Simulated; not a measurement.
# Br on Ni(100): change of the work function

Wanted: Δφ(θ) for Br/Ni(100), starting from the hollow site.

Main program and level: unnamed code; plane-wave DFT, PBE, built-in PAW.

### 1. The structure

The cell holds 4 atoms: 4 Ni. Cell: a = 2.489 Å, b = 2.489 Å, c = 23.280 Å, α = 90.0°, β = 90.0°, γ = 90.0°. Vacuum lies along c.

### 2. The clean slab

The bare slab comes first, as the zero from which every change is counted. The two lowest layers are held at bulk places and the upper ones relax. The dipole correction removes the false field that a one-sided slab makes across the periodic vacuum, so each face gets a flat vacuum level of its own.

Input file input.yaml:

```yaml
crystal:
  lattice:
    - [2.4890158698, 0.0, 0.0]
    - [0.0, 2.4890158698, 0.0]
    - [0.0, 0.0, 23.28]
  atoms:
    - { symbol: Ni, position: [0.5, 0.5, 0.3865979381], spin: 0.7 }
    - { symbol: Ni, position: [0.0, 0.0, 0.4621993127], spin: 0.7 }
    - { symbol: Ni, position: [0.5, 0.5, 0.5378006873], spin: 0.7 }
    - { symbol: Ni, position: [0.0, 0.0, 0.6134020619], spin: 0.7 }
magnetization:
  spin_polarized: true
kpoints:
  mp_grid: { grid: [12, 12, 1] }
hamiltonian:
  xc: pbe
scf:
  occupations: { method: fermi_dirac, width: 0.1 }
  convergence: { dr2_threshold: 1.0e-08 }
efield:
  axis: 3
  dipole_correction: true
  ramp_position: 0.97
  ramp_width: 0.06
relax:
  f_tol: 0.02
  max_steps: 60
  constraints: [{ sites: [0, 1] }]
output:
  write_potential: true
  write_density: true
  volumetric_format: npy
```

Command:

```sh
> dft run input.yaml --threads 4 --pin off --max-ram 16384MiB --backend cpu --events-out ev --progress --plain --runs-dir out
```

Numbers of over 12 decimals in the logs are rounded to 6 here.

What it wrote:

```text
Engine: dft, aarch64-unknown-linux-gnu
Pseudopotentials: kind: paw
Pseudopotential: Ni, paw, valence charge 18, recommended cutoff 420 eV (normal), Ni.paw
Functional definition: PBE
  parameter kappa = 0.804
  parameter beta = 0.066725
  exchange = pbe_x(kappa = kappa, mu = beta*pi^2/3)
  correlation = pbe_c(beta = beta)
Crystal: 4 atoms, lattice volume = 144.224 Å³
Basis set: ecut = 420 eV, 2797 PW (Γ), exchange–correlation on 36×36×320 points (8 copies of the dense FFT grid, shifted against one another)
Bands: 45, of which v1, the nominal top of the filled ones, is band 36 counted from 1 (35 counted from 0)
Symmetry: 8 space group operations
k-points: 28 of 144
Non-local potential: Ni, projectors of the file, l = 0: 3, l = 1: 2, l = 2: 3, l = 3: 1
PAW form: soft (Blöchl's): semilocal exchange-correlation on the pseudo side does not see the compensation charge
PAW one-centre angular grid: Ni, 590 points (default); XC on 64 Gauss nodes
Initial density: superposition of atomic densities (neutral atoms: chi_scale 0, normalization atom)
Starting moments: Σ|m| = 2.8 μB on 4 of 4 sites
Initial wavefunctions: pseudopotential atomic-orbital guess
Functional: x = pbe(κ = 0.804, μ = 0.219515), c = pbe(β = 0.066725)
SCF iter   1: F=—  HF=-23353.273584 eV  |F-HF|=—  |Δ(HF+E_count)|=         —  Δρ=2.27e-2 (↑1.48e-2 ↓2.27e-2)  dr2=3.71e0  dr2_m=2.44e-1  M=2.982 μB ∫|m|=3.119 μB  β_m=1.00  ethr=3.10e-3  p=-0.000 e·Å  D=-6.64e-14 V/Å  ΔV_dip=0.00 eV  dr2_dipole=1.59e-8  V_vac-E_F(+/−)=7.12/7.12 eV  ⟨swp⟩=12.1  Hψ=13190  notcnv=0  defer=20
Mixer restart at iter 1: flushing history
efield: sawtooth ramp at fractional position 0.9700 (set: `efield.ramp_position`, or a place that a band, a saddle search or an elastic batch's reference lends), width 0.0600; the density the first Hamiltonian is built on has a dipole p = -0.000 e·Å; the dipole correction subtracts the counter field D = -6.64e-14 V/Å, which shifts the + side's vacuum level by +0.00 eV against the − side's; the planar-averaged density in the ramp window peaks in size at 2.1e-5 e/Å³
preconditioner: auto → LDOS  [metal: Δε(μ)=0.011 eV  Ē_g=6.947 eV  σ=0.100 eV  W_gap=0.03  n_scr=18 (ndim 8)  ℏωp=19.6 eV  f_vac=0.627  D(μ)=8.52/eV (n_scr^D=84)]
spin=Collinear: LDOS preconditioning applied to the charge; magnetization (m = ρ↑ − ρ↓) channel mixes plain (no charge-response kernel on spin).
SCF iter   2: F=—  HF=-23353.965802 eV  |F-HF|=—  |Δ(HF+E_count)|=   6.92e-1  Δρ=1.21e-2 (↑1.21e-2 ↓9.33e-3)  dr2=7.32e-1  dr2_m=5.55e-3  M=2.942 μB ∫|m|=3.205 μB  β_m=0.33  ethr=3.10e-3  p=-0.000 e·Å  D=-5.03e-4 V/Å  ΔV_dip=0.01 eV  dr2_dipole=3.44e-4  V_vac-E_F(+/−)=6.25/6.24 eV  ⟨swp⟩=2.6  Hψ=4391  notcnv=0  defer=71
density mixer auto → msr1: a metal under ldos (density of states about μ 3.98 of a free-electron gas's, 18 screened modes)
SCF iter   3: F=—  HF=-23355.551918 eV  |F-HF|=—  |Δ(HF+E_count)|=    1.59e0  Δρ=4.88e-3 (↑4.88e-3 ↓4.71e-3)  dr2=1.34e-1  dr2_m=2.77e-3  M=2.939 μB ∫|m|=3.247 μB  β_m=0.46  ethr=1.02e-3  p=0.000 e·Å  D=3.79e-5 V/Å  ΔV_dip=-0.00 eV  dr2_dipole=3.40e-4  V_vac-E_F(+/−)=5.73/5.73 eV  ⟨swp⟩=3.0  Hψ=4152  notcnv=0  defer=71
SCF iter   4: F=—  HF=-23356.854318 eV  |F-HF|=—  |Δ(HF+E_count)|=         —  Δρ=5.23e-3 (↑4.55e-3 ↓5.23e-3)  dr2=8.94e-2  dr2_m=2.31e-3  M=2.908 μB ∫|m|=3.268 μB  β_m=0.46  ethr=1.86e-4  p=0.000 e·Å  D=3.25e-4 V/Å  ΔV_dip=-0.01 eV  dr2_dipole=2.72e-4  V_vac-E_F(+/−)=5.25/5.26 eV  ⟨swp⟩=3.1  Hψ=4802  notcnv=0  defer=73
SCF iter   5: F=—  HF=-23357.159715 eV  |F-HF|=—  |Δ(HF+E_count)|=   3.05e-1  Δρ=4.07e-3 (↑1.37e-3 ↓4.07e-3)  dr2=2.79e-2  dr2_m=4.11e-3  M=2.834 μB ∫|m|=3.203 μB  β_m=0.73  ethr=1.24e-4  p=0.000 e·Å  D=4.54e-4 V/Å  ΔV_dip=-0.01 eV  dr2_dipole=8.32e-6  V_vac-E_F(+/−)=5.09/5.10 eV  ⟨swp⟩=2.2  Hψ=4058  notcnv=0  defer=82
SCF iter   6: F=—  HF=-23357.242206 eV  |F-HF|=—  |Δ(HF+E_count)|=   8.25e-2  Δρ=3.24e-3 (↑1.11e-3 ↓3.24e-3)  dr2=1.63e-2  dr2_m=1.92e-3  M=2.757 μB ∫|m|=3.129 μB  β_m=0.87  ethr=3.88e-5  p=0.000 e·Å  D=5.28e-6 V/Å  ΔV_dip=-0.00 eV  dr2_dipole=5.76e-6  V_vac-E_F(+/−)=4.96/4.96 eV  ⟨swp⟩=2.1  Hψ=4145  notcnv=0  defer=90
SCF iter   7: F=—  HF=-23357.242451 eV  |F-HF|=—  |Δ(HF+E_count)|=   2.45e-4  Δρ=1.82e-3 (↑1.56e-3 ↓1.82e-3)  dr2=9.87e-3  dr2_m=8.37e-5  M=2.755 μB ∫|m|=3.127 μB  β_m=0.66  ethr=2.26e-5  p=0.000 e·Å  D=3.27e-4 V/Å  ΔV_dip=-0.01 eV  dr2_dipole=7.54e-5  V_vac-E_F(+/−)=4.88/4.89 eV  ⟨swp⟩=2.4  Hψ=4725  notcnv=0  defer=98
SCF iter   8: F=—  HF=-23357.240247 eV  |F-HF|=—  |Δ(HF+E_count)|=   2.20e-3  Δρ=2.55e-4 (↑1.49e-4 ↓2.55e-4)  dr2=1.70e-4  dr2_m=2.56e-5  M=2.755 μB ∫|m|=3.126 μB  β_m=0.74  ethr=1.37e-5  p=-0.000 e·Å  D=-1.23e-5 V/Å  ΔV_dip=0.00 eV  dr2_dipole=2.02e-6  V_vac-E_F(+/−)=4.91/4.91 eV  ⟨swp⟩=2.0  Hψ=3863  notcnv=0  defer=95
SCF iter   9: F=—  HF=-23357.240285 eV  |F-HF|=—  |Δ(HF+E_count)|=   3.76e-5  Δρ=2.28e-4 (↑1.75e-4 ↓2.28e-4)  dr2=8.95e-5  dr2_m=2.42e-5  M=2.752 μB ∫|m|=3.123 μB  β_m=0.72  ethr=2.35e-7  p=0.000 e·Å  D=1.30e-4 V/Å  ΔV_dip=-0.00 eV  dr2_dipole=5.69e-6  V_vac-E_F(+/−)=4.89/4.89 eV  ⟨swp⟩=3.1  Hψ=5271  notcnv=0  defer=95
SCF iter  10: F=—  HF=-23357.240274 eV  |F-HF|=—  |Δ(HF+E_count)|=   1.09e-5  Δρ=1.36e-4 (↑1.03e-4 ↓1.36e-4)  dr2=4.25e-5  dr2_m=4.06e-6  M=2.751 μB ∫|m|=3.123 μB  β_m=0.67  ethr=1.24e-7  p=-0.000 e·Å  D=-5.54e-5 V/Å  ΔV_dip=0.00 eV  dr2_dipole=1.87e-7  V_vac-E_F(+/−)=4.88/4.88 eV  ⟨swp⟩=2.4  Hψ=4528  notcnv=0  defer=95
SCF iter  11: F=—  HF=-23357.240265 eV  |F-HF|=—  |Δ(HF+E_count)|=   9.06e-6  Δρ=4.36e-5 (↑3.22e-5 ↓4.36e-5)  dr2=6.02e-6  dr2_m=2.16e-7  M=2.751 μB ∫|m|=3.123 μB  β_m=0.74  ethr=5.90e-8  p=-0.000 e·Å  D=-1.22e-5 V/Å  ΔV_dip=0.00 eV  dr2_dipole=2.13e-7  V_vac-E_F(+/−)=4.88/4.88 eV  ⟨swp⟩=2.1  Hψ=3389  notcnv=0  defer=95
SCF iter  12: F=—  HF=-23357.240265 eV  |F-HF|=—  |Δ(HF+E_count)|=   8.11e-7  Δρ=7.83e-6 (↑5.13e-6 ↓7.83e-6)  dr2=2.13e-7  dr2_m=3.28e-8  M=2.751 μB ∫|m|=3.123 μB  β_m=0.71  ethr=8.36e-9  p=-0.000 e·Å  D=-6.07e-7 V/Å  ΔV_dip=0.00 eV  dr2_dipole=4.93e-9  V_vac-E_F(+/−)=4.88/4.88 eV  ⟨swp⟩=2.5  Hψ=4576  notcnv=0  defer=95
SCF iter  13: F=—  HF=-23357.240266 eV  |F-HF|=—  |Δ(HF+E_count)|=   2.53e-7  Δρ=4.72e-6 (↑3.25e-6 ↓4.72e-6)  dr2=1.06e-8  dr2_m=1.72e-8  M=2.751 μB ∫|m|=3.123 μB  β_m=0.85  ethr=2.96e-10  p=-0.000 e·Å  D=-1.92e-7 V/Å  ΔV_dip=0.00 eV  dr2_dipole=6.69e-11  V_vac-E_F(+/−)=4.88/4.88 eV  ⟨swp⟩=2.6  Hψ=4081  notcnv=0  defer=95
[...]
spin=Collinear: LDOS preconditioning applied to the charge; magnetization (m = ρ↑ − ρ↓) channel mixes plain (no charge-response kernel on spin).
SCF iter   2: F=—  HF=-23357.251606 eV  |F-HF|=—  |Δ(HF+E_count)|=   2.08e-3  Δρ=4.93e-4 (↑4.93e-4 ↓4.31e-4)  dr2=2.42e-3  dr2_m=1.26e-5  M=2.753 μB ∫|m|=3.125 μB  β_m=0.33  ethr=1.74e-5  p=0.001 e·Å  D=8.92e-4 V/Å  ΔV_dip=-0.02 eV  dr2_dipole=6.01e-4  V_vac-E_F(+/−)=4.85/4.87 eV  ⟨swp⟩=2.0  Hψ=4020  notcnv=0  defer=97
density mixer auto → msr1: a metal under ldos (density of states about μ 3.61 of a free-electron gas's, 18 screened modes)
SCF iter   3: F=—  HF=-23357.251435 eV  |F-HF|=—  |Δ(HF+E_count)|=   1.70e-4  Δρ=4.88e-4 (↑4.88e-4 ↓2.49e-4)  dr2=7.45e-4  dr2_m=9.23e-5  M=2.753 μB ∫|m|=3.125 μB  β_m=0.45  ethr=3.36e-6  p=0.001 e·Å  D=1.05e-3 V/Å  ΔV_dip=-0.02 eV  dr2_dipole=1.32e-4  V_vac-E_F(+/−)=4.85/4.87 eV  ⟨swp⟩=1.7  Hψ=2899  notcnv=0  defer=97
SCF iter   4: F=—  HF=-23357.251505 eV  |F-HF|=—  |Δ(HF+E_count)|=   7.03e-5  Δρ=2.40e-4 (↑2.32e-4 ↓2.40e-4)  dr2=9.17e-5  dr2_m=6.34e-5  M=2.751 μB ∫|m|=3.123 μB  β_m=0.53  ethr=1.03e-6  p=0.000 e·Å  D=5.67e-4 V/Å  ΔV_dip=-0.01 eV  dr2_dipole=1.16e-5  V_vac-E_F(+/−)=4.86/4.88 eV  ⟨swp⟩=1.7  Hψ=3009  notcnv=0  defer=97
SCF iter   5: F=—  HF=-23357.251553 eV  |F-HF|=—  |Δ(HF+E_count)|=   4.73e-5  Δρ=1.13e-4 (↑1.13e-4 ↓1.13e-4)  dr2=1.01e-5  dr2_m=1.59e-5  M=2.750 μB ∫|m|=3.121 μB  β_m=0.77  ethr=1.27e-7  p=0.000 e·Å  D=2.75e-4 V/Å  ΔV_dip=-0.01 eV  dr2_dipole=3.83e-6  V_vac-E_F(+/−)=4.88/4.88 eV  ⟨swp⟩=2.0  Hψ=4028  notcnv=0  defer=97
SCF iter   6: F=—  HF=-23357.251569 eV  |F-HF|=—  |Δ(HF+E_count)|=   1.68e-5  Δρ=7.85e-5 (↑5.67e-5 ↓7.85e-5)  dr2=3.06e-5  dr2_m=6.48e-7  M=2.749 μB ∫|m|=3.121 μB  β_m=0.66  ethr=1.40e-8  p=0.000 e·Å  D=1.79e-5 V/Å  ΔV_dip=-0.00 eV  dr2_dipole=5.26e-6  V_vac-E_F(+/−)=4.88/4.88 eV  ⟨swp⟩=2.9  Hψ=5168  notcnv=0  defer=97
SCF iter   7: F=—  HF=-23357.251567 eV  |F-HF|=—  |Δ(HF+E_count)|=   2.72e-6  Δρ=2.43e-5 (↑2.43e-5 ↓2.06e-5)  dr2=3.46e-6  dr2_m=1.90e-7  M=2.749 μB ∫|m|=3.120 μB  β_m=0.58  ethr=1.40e-8  p=0.000 e·Å  D=3.63e-5 V/Å  ΔV_dip=-0.00 eV  dr2_dipole=8.58e-7  V_vac-E_F(+/−)=4.88/4.88 eV  ⟨swp⟩=2.1  Hψ=4407  notcnv=0  defer=97
SCF iter   8: F=—  HF=-23357.251567 eV  |F-HF|=—  |Δ(HF+E_count)|=   1.71e-7  Δρ=1.64e-5 (↑7.45e-6 ↓1.64e-5)  dr2=4.31e-7  dr2_m=7.83e-8  M=2.749 μB ∫|m|=3.120 μB  β_m=0.56  ethr=4.80e-9  p=0.000 e·Å  D=4.07e-5 V/Å  ΔV_dip=-0.00 eV  dr2_dipole=1.86e-8  V_vac-E_F(+/−)=4.88/4.88 eV  ⟨swp⟩=2.3  Hψ=3810  notcnv=0  defer=97
SCF iter   9: F=—  HF=-23357.251567 eV  |F-HF|=—  |Δ(HF+E_count)|=   2.09e-7  Δρ=6.24e-6 (↑6.24e-6 ↓6.00e-6)  dr2=8.28e-8  dr2_m=2.06e-8  M=2.748 μB ∫|m|=3.120 μB  β_m=0.54  ethr=5.99e-10  p=0.000 e·Å  D=3.78e-5 V/Å  ΔV_dip=-0.00 eV  dr2_dipole=2.72e-9  V_vac-E_F(+/−)=4.88/4.88 eV  ⟨swp⟩=2.8  Hψ=4699  notcnv=0  defer=97
SCF iter  10: F=—  HF=-23357.251567 eV  |F-HF|=—  |Δ(HF+E_count)|=   6.34e-9  Δρ=4.09e-6 (↑1.47e-6 ↓4.09e-6)  dr2=1.12e-8  dr2_m=8.04e-9  M=2.748 μB ∫|m|=3.120 μB  β_m=0.58  ethr=1.15e-10  p=0.000 e·Å  D=4.37e-5 V/Å  ΔV_dip=-0.00 eV  dr2_dipole=1.51e-10  V_vac-E_F(+/−)=4.88/4.88 eV  ⟨swp⟩=2.6  Hψ=4378  notcnv=0  defer=97
SCF iter  11: F=—  HF=-23357.251567 eV  |F-HF|=—  |Δ(HF+E_count)|=   2.99e-8  Δρ=1.39e-6 (↑1.36e-6 ↓1.39e-6)  dr2=4.68e-9  dr2_m=1.47e-9  M=2.748 μB ∫|m|=3.120 μB  β_m=0.55  ethr=1.56e-11  p=0.000 e·Å  D=4.29e-5 V/Å  ΔV_dip=-0.00 eV  dr2_dipole=9.23e-10  V_vac-E_F(+/−)=4.88/4.88 eV  ⟨swp⟩=2.4  Hψ=4299  notcnv=0  defer=97
SCF iter  12: F=-23357.251567 eV  HF=-23357.251567 eV  |F-HF|=5.46e-10  |Δ(HF+E_count)|=  4.22e-10  Δρ=7.51e-7 (↑2.52e-7 ↓7.51e-7)  dr2=3.17e-9  dr2_m=1.71e-10  M=2.748 μB ∫|m|=3.120 μB  ethr=6.50e-12  p=0.000 e·Å  D=4.46e-5 V/Å  ΔV_dip=-0.00 eV  dr2_dipole=5.60e-10  V_vac-E_F(+/−)=4.88/4.88 eV  ⟨swp⟩=6.8  Hψ=16903  notcnv=0
SCF 3 converged in 12 iterations: F = -23357.251567 eV  dr2 = 3.17e-9
  greatest PAW one-centre occupation: 1.001 electrons in one spin orbital (limit 2), on the Ni atom at site 3 (counted from 0), in its partial waves of l = 1
relax step   3: F+E_penalty+E_count = -23357.25156682 eV  Δ(F+E_penalty+E_count) = -4.782e-3 eV  max|allowed force component| = 1.641e-2 eV/Å  Δτ_max = 0.0268 Å  (12 SCF iters, accepted)
NSCF: frozen V_eff on 28 k-points
the band table was solved once a step of the walk had ended and its energy, with any forces and stress, was formed, with the checks that follow a solve (14613 applications of the Hamiltonian). They found nothing against the state; the energy, forces and stress were not computed again (output.eigenvalues in the input reference)
WARN: The output density's exchange-correlation potential varies sharply where the density is thin. Do not read a vacuum level from v_tot or v_xc, or from such a field of the output density. On a cell that repeats whose density bears no net charge and no dipole along the vacuum's axis use v_es (v_loc + v_h of the components); under efield.dipole_correction with no amplitude use v_es + v_field, which holds any externa [...]
SCF converged after 12 iterations
Magnetization: 2.7484 μB (37.3742 up, 34.6258 down)
Absolute magnetization: 3.1226 μB (∫|ρ↑−ρ↓|, with the PAW one-centre terms)
Spin contamination: 0.0390 ħ² per cell (⟨S²⟩ above its minimum at these occupations)
Per-site moments (μB) at R_I (Å): [(0.762882, 1.026719), (0.693008, 1.026719), (0.696430, 1.007501), (0.757957, 1.007501)]
Free energy (F): -23357.251567 eV
Harris-Foulkes:  -23357.251567 eV  (|F-HF|=5.46e-10)
Internal energy: -23357.011351 eV  (E = F + TS)
E sigma→0 (E₀):  -23357.131459 eV
Entropy (-TS):   -0.240216 eV (-60.054 meV/atom)
Fermi energy:    2.140071 eV
Dipole field:    D = 0.000007 V/Å  (p = 0.000006 e·Å, saw-weighted, corrected)
Work function:   Φ+ = 4.8828 eV   Φ− = 4.8830 eV
Levels:          The Fermi level and band energies are counted from a zero that moves with the ramp; work functions are not
--- Per-component energies (eV) ---
  E_band       = -2276.906321
  E_kinetic    = 1125.839521
  E_local      = -160320.726058  (includes V_loc(G=0)·N_el)
  E_nonlocal   = 2550.732742
  E_hartree    = 78456.156364
  E_xc         = -335.347096
  E_vxc        = -432.080370  (∫ρ·V_xc dr)
  E_paw        = -6525.524441  (= ΣΔE_a)
  E_vpaw       = -2112.983663  (= ΣTr[D̂ρ^β])
  E_aug_tail   = 0.002110  (compensation charges beyond the density's cutoff)
  E_efield     = 0.000000  (sawtooth field / dipole correction)
  E_vefield    = 0.000003  (∫n·V_field dr)
  E_ewald      = 61691.855507
  E_smearing   = -0.240216  (= −TS)
  E_closure    = 0.000000  (closes the sum)
  Σ components = -23357.251567   (vs F -23357.251567, Δ=0.00e0)
--- Forces (eV/Å), atoms counted from 1 ---
  atom   1  Ni    -0.00000000     0.00000000     0.33191270
  atom   2  Ni    -0.00000000     0.00000000    -0.32933477
  atom   3  Ni    -0.00000000     0.00000000    -0.01641471
  atom   4  Ni     0.00000000     0.00000000     0.01384867
  max |Σ_I F_I| component: 1.19e-5 eV/Å
--- Band table (eV; the first three rows and the last of 56) ---
  k-point 0 ↑: bands = [... 32 lower, 1.1728, 1.2119, 1.2119, 1.4613, 1.5649, 1.5845, 1.5845, 2.2601, ... 5 higher]
  k-point 1 ↑: bands = [... 32 lower, 0.9720, 1.0134, 1.3137, 1.3535, 1.3948, 1.5289, 1.6083, 2.6289, ... 5 higher]
  k-point 2 ↑: bands = [... 32 lower, 0.8601, 0.8667, 1.2735, 1.3092, 1.4367, 1.5181, 1.6057, 3.3597, ... 5 higher]
  k-point 27 ↓: bands = [... 32 lower, 2.4956, 2.5557, 2.7827, 2.8183, 5.6265, 5.6265, 8.0826, 8.0826, ... 5 higher]
--- Relaxed structure (3 steps of the walk, 3 accepted, 0 SCFs on fresh bases) ---
  F+E_penalty+E_count = -23357.25156682 eV   max|allowed force component| = 1.641e-2 eV/Å
  atoms:
    - { symbol: Ni, position: [0.5, 0.5, 0.386598] }
    - { symbol: Ni, position: [0.0, 0.0, 0.4621993127] }
    - { symbol: Ni, position: [0.5, 0.5, 0.538752] }
    - { symbol: Ni, position: [0, 0.0, 0.611496] }
```

Run time: 51 s. Hardware: 4 threads of Arm Neoverse V1, shared host; peak memory 0.6 GiB; 3.3 min of CPU time.

Relaxation path:

```tsv
step	energy less that of the first step (eV)	largest force component (eV/Å)
1	0.0000	0.3940
2	-0.0065	0.2673
3	-0.0113	0.0164
```

The run keeps the 8 symmetry operations that it works with, so distortions that break them were not tested.

The atoms that moved most (Å):

```tsv
atom	dx	dy	dz	length
Ni4	0.000	0.000	-0.044	0.044
Ni3	0.000	0.000	0.022	0.022
```

Final coordinates:

```xyz
4
Lattice="2.4890 0.0000 0.0000 0.0000 2.4890 0.0000 0.0000 0.0000 23.2800" Properties=species:S:1:pos:R:3
Ni    1.2445    1.2445    9.0000
Ni    0.0000    0.0000   10.7600
Ni    1.2445    1.2445   12.5421
Ni    0.0000    0.0000   14.2356
```

This step gave:

```
energy at zero smearing   : -23357.1315 eV
total moment              : 2.748 μB
site moments              : 0.7629, 0.6930, 0.6964, 0.7580 μB
work function, upper face : 4.883 eV
dipole along the normal   : 5.64e-6 e·Å
```

Running mean over 1.76 Å of the planar mean; the ramp of the sawtooth is left out. Table of electron's electrostatic potential energy less the Fermi level by z:

```tsv
z (Å)	electron's electrostatic potential energy less the Fermi level (eV)
3.0	4.88
3.5	4.88
4.0	4.88
4.5	4.88
5.0	4.88
5.5	4.87
6.0	4.84
6.5	4.74
7.0	4.38
7.5	2.92
8.0	-1.70
8.5	-7.37
9.0	-9.86
9.5	-10.2
10.0	-10.3
10.5	-10.3
11.0	-10.3
11.5	-10.1
12.0	-10.2
12.5	-10.4
13.0	-10.9
13.5	-11.0
14.0	-10.5
14.5	-9.08
15.0	-4.60
15.5	1.15
16.0	3.97
16.5	4.63
17.0	4.81
17.5	4.86
18.0	4.88
18.5	4.88
19.0	4.88
19.5	4.88
20.0	4.88
```

Site moment by atom:

```tsv
atom	site moment (μB)
Ni1	0.763
Ni2	0.693
Ni3	0.696
Ni4	0.758
```

The relaxation took 3 steps and lowered the energy by 0.011 eV; the largest force on the free atoms ends at 0.016 eV/Å.

The work function of the upper face is 4.88 eV.

(Part 1 of 4 ends here.)

[Logs are printed without paths, hosts, clocks, repeated set-up lines and the standing remarks that a program may print on its own settings, such as how far it seeks lower states.]

[Hosts, paths, dates, database ids (printed as entryN), source tags and the programs' standing remarks are cut or masked in the printed files.]

[Maps of the electrostatic potential energy from the program leave out the sawtooth potential of an applied field or a dipole correction, so their vacuum need not be flat; planar profiles and work functions include it.]
